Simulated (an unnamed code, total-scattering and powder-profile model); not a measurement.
# Local structure from G(r)

The sample is crystalline Sn4B2CN. Simulated PDF in the usual small-box form: Gaussian pair peaks weighted by bi bj/⟨b⟩² (atomic numbers for X-rays), the baseline −4πρ₀r, resolution damping and a Fourier cut at Qmax. Settings: X-ray weights (bi = Z), Uiso Sn 0.0025, N 0.0039, C 0.0052, B 0.004 Å², Qmax 27 Å⁻¹, Qdamp 0.045 Å⁻¹, Qbroad 0.017 Å⁻¹, δ₂ 2 Å², r up to 15.0 Å.

```text
 1.00  -0.71   1.20  -0.92   1.40  -1.21   1.60  -1.48
 1.80  -1.66   2.00  -1.70   2.20  -1.66   2.40   1.43
 2.60  -0.75   2.80  -2.37   3.00  -2.42   3.20  -1.51
 3.40  17.89   3.60  -1.03   3.80  -3.57   4.00  -3.41
 4.20  -1.11   4.40  -3.24   4.60   6.96   4.80  -0.31
 5.00  -1.92   5.20  -4.02   5.40  -0.25   5.60  -2.18
 5.80   0.54   6.00   6.16   6.20  -0.88   6.40  -1.24
 6.60  -1.29   6.80   4.38   7.00  -3.01   7.20   1.79
 7.40  -0.93   7.60   2.95   7.80  -0.91   8.00   3.29
 8.20  -4.78   8.40  -1.86   8.60  -5.81   8.80  -5.07
 9.00   9.58   9.20   1.22   9.40   2.35   9.60   3.52
 9.80  -2.91  10.00  -2.02  10.20   0.20  10.40   1.67
10.60   3.77  10.80  -0.30  11.00  -5.50  11.20  -0.88
11.40  -1.78  11.60  -2.92  11.80  -2.29  12.00   1.60
12.20   1.11  12.40   7.13  12.60   9.43  12.80  -3.42
13.00  -5.98  13.20  -3.48  13.40   4.38  13.60  -2.82
13.80   0.90  14.00  -1.17  14.20   0.60  14.40  -3.18
14.60  -7.47  14.80  -1.11  15.00  14.12
```
(pairs of r in Å and G in Å⁻²)

**Question.** Assign the peaks at low r and give the coordination.

| maximum (Å) | G (Å⁻²) | heaviest pairs near it |
| --- | --- | --- |
| 2.45 | 2.2 | Sn–N 2.454 Å, 1.5 per Sn on average; Sn–C 2.411 Å, 1.5 per Sn on average; Sn–B 2.480 to 2.548 Å, 3 per Sn on average |
| 3.12 | 1.0 | Sn–Sn 3.128 Å, 1 per Sn on average |
| 3.42 | 18.4 | Sn–Sn 3.408 to 3.532 Å, 9 per Sn on average |
| 4.21 | -1.1 | Sn–N 4.200 Å, 1.5 per Sn on average; Sn–C 4.175 Å, 1.5 per Sn on average; Sn–B 4.215 to 4.255 Å, 3 per Sn on average |

Weights bi bj/⟨b⟩² an atom pair: Sn–Sn 3.22, Sn–N 0.45, Sn–C 0.39, Sn–B 0.32, N–N 0.06, N–C 0.05, N–B 0.05, C–C 0.05, C–B 0.04, B–B 0.03.

Some elements scatter nearly alike (N and C; C and B), so their split among the neighbours comes from the model, not from G(r).

Below the shortest distance G follows −4πρ₀r with ρ₀ = 0.0664 Å⁻³, a slope of -0.834 Å⁻³. The cut at Qmax adds ripples of period 2π/Qmax = 0.23 Å.

The structure:

Space group P-3m1 (no. 164), a = 3.4084 Å, c = 11.9770 Å.

| site | atom | x | y | z |
| --- | --- | --- | --- | --- |
| 2d | Sn | 2/3 | 1/3 | 0.1164 |
| 2d | Sn | 1/3 | 2/3 | 0.6224 |
| 1b | N | 0 | 0 | 1/2 |
| 1a | C | 0 | 0 | 0 |
| 2d | B | 1/3 | 2/3 | 0.2515 |

The structure is made up (other elements in a known structure type) and was relaxed with DFT (PBE) in that symmetry; it need not be stable.

The run (unnamed code, cell relaxation, PBE, Sn4B2CN, 8 atoms, k-mesh 10×10×2, cutoff 420 eV) took 29 s on 4 threads of Intel Xeon Platinum 8559C (Emerald Rapids), shared host.

[Logs are printed without paths, hosts, clocks, repeated set-up lines and the standing remarks that a program may print on its own settings, such as how far it seeks lower states.]

[A formula made up here can match a known compound.]
